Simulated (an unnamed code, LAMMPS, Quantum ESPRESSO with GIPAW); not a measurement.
# What 29Si and 31P NMR sees in a model phosphosilicate glass

The model is a phosphosilicate glass of 40 atoms, P2Si6Ca3Na6O23, relaxed by DFT.

| atom | surroundings | further | mean bond (Å) | bridge angle (°) |
| --- | --- | --- | --- | --- |
| P1 | Q1 | next 1 Si | 1.562 | 118 |
| P2 | Q3 | next 3 Si | 1.552 | 144 |
| Si3 | Q2 | next 2 Si | 1.651 | 146 |
| Si4 | Q3 | next 3 Si | 1.645 | 143 |
| Si5 | Q2 | next 2 Si | 1.646 | 148 |
| Si6 | Q2 | next 2 P | 1.662 | 124 |
| Si7 | Q3 | next 1 P, 2 Si | 1.642 | 153 |
| Si8 | Q2 | next 1 P, 1 Si | 1.656 | 145 |

Q: Estimate the NMR parameters of these atoms (PBE; GIPAW shieldings, PAW field gradients).

Reference lines, from the same functional and files: 29Si: δ = (307.6 − σ) / 1.246, zero at TMS, fitted to 11 measured sites in Al2Si2O5(OH)4, Al2SiO5, BaSiO3, Li2Si2O5, LiAlSi2O6, Mg3Si4O10(OH)2, Na2Si2O5, SiO2 and SrLi2SiO4 and others, with a scatter of 1.4 ppm (standard error over the points kept); 31P: δ = (280.8 − σ) / 1.327, zero at 85 % H3PO4, fitted to 6 measured sites in AlPO4, BPO4, CaHPO4·2H2O, GaPO4, Li3PO4 and NH4H2PO4, with a scatter of 0.93 ppm (standard error over the points kept). Those crystals were relaxed in atoms and cell by the unnamed code on the PAW set used for this model (soft_1). The σ that goes into the lines is σ_iso plus the shape term of a spherical sample, 7.6 ppm here. No line is used for 43Ca: fewer than four measured compounds were at hand. The silicon line rests on four-coordinate oxides alone. Of the shifts, some of 31P (fitted from -29.55 to 10.8 ppm) lie beyond the fitted range, where the error can exceed the scatter.

σ_iso holds no macroscopic shape term. These nuclei have spin ½ and no quadrupolar coupling.

| atom | σ_iso (ppm) | span (ppm) | δ_iso (ppm) |
| --- | --- | --- | --- |
| P1 | 268.7 | 103.9 | 3.4 |
| P2 | 314.1 | 187.2 | -30.9 |
| Si3 | 413.4 | 107.6 | -91.0 |
| Si4 | 416.7 | 79.8 | -93.7 |
| Si5 | 409.1 | 106.5 | -87.6 |
| Si6 | 402.4 | 201.2 | -82.2 |
| Si7 | 433.1 | 138.4 | -106.9 |
| Si8 | 414.2 | 166.1 | -91.7 |

The mean 29Si shift falls with the number of bridging anions, by 12 ppm per bridge from Q2 to Q3, the order on which Qn assignments rest, though with so few atoms angles weigh in as well. The mean 31P shift falls with the number of bridging anions, by 17 ppm per bridge from Q1 to Q3, the order on which Qn assignments rest, though with so few atoms angles weigh in as well. The shares of structural units belong to this one small cell, cooled at 50 K/ps, and are not those of a real glass. The response used a single k-point, (¼, ¼, ¼). In tests on three oxide cells of about 25 atoms that left errors of 1 to 3.5 ppm on Si and Al, under 1 ppm on B, Li and H and 5 to 12 ppm on O (r.m.s., against a shifted 2×2×2 mesh); other nuclei were not tested. Spans missed by up to 10 ppm on Si and Al and by tens of ppm on O, so none are given for anions.

Wall times in the study that this comes from, which may hold more runs than are used here (PBE, Na6Ca3Si6P2O23, 40 atoms), on shared hosts:

| program | run | k-mesh | cutoff | hardware | wall time |
| --- | --- | --- | --- | --- | --- |
| unnamed code | SCF and fields at the nuclei | 2×2×2 | 420 eV | 4 threads of Arm Neoverse V1 | 29 s |

Each time is that of one step. Some steps read the files of earlier runs, which need not all be listed here.

[Hosts, paths, dates, database ids (printed as entryN), source tags and the programs' standing remarks are cut or masked in the printed files.]

[Where a shifted k mesh is named, it is that of the shielding runs; field gradients and relaxations by the unnamed code can have run on the unshifted mesh.]

[This study's Quantum ESPRESSO runs used a patched development version (8.0dev).]
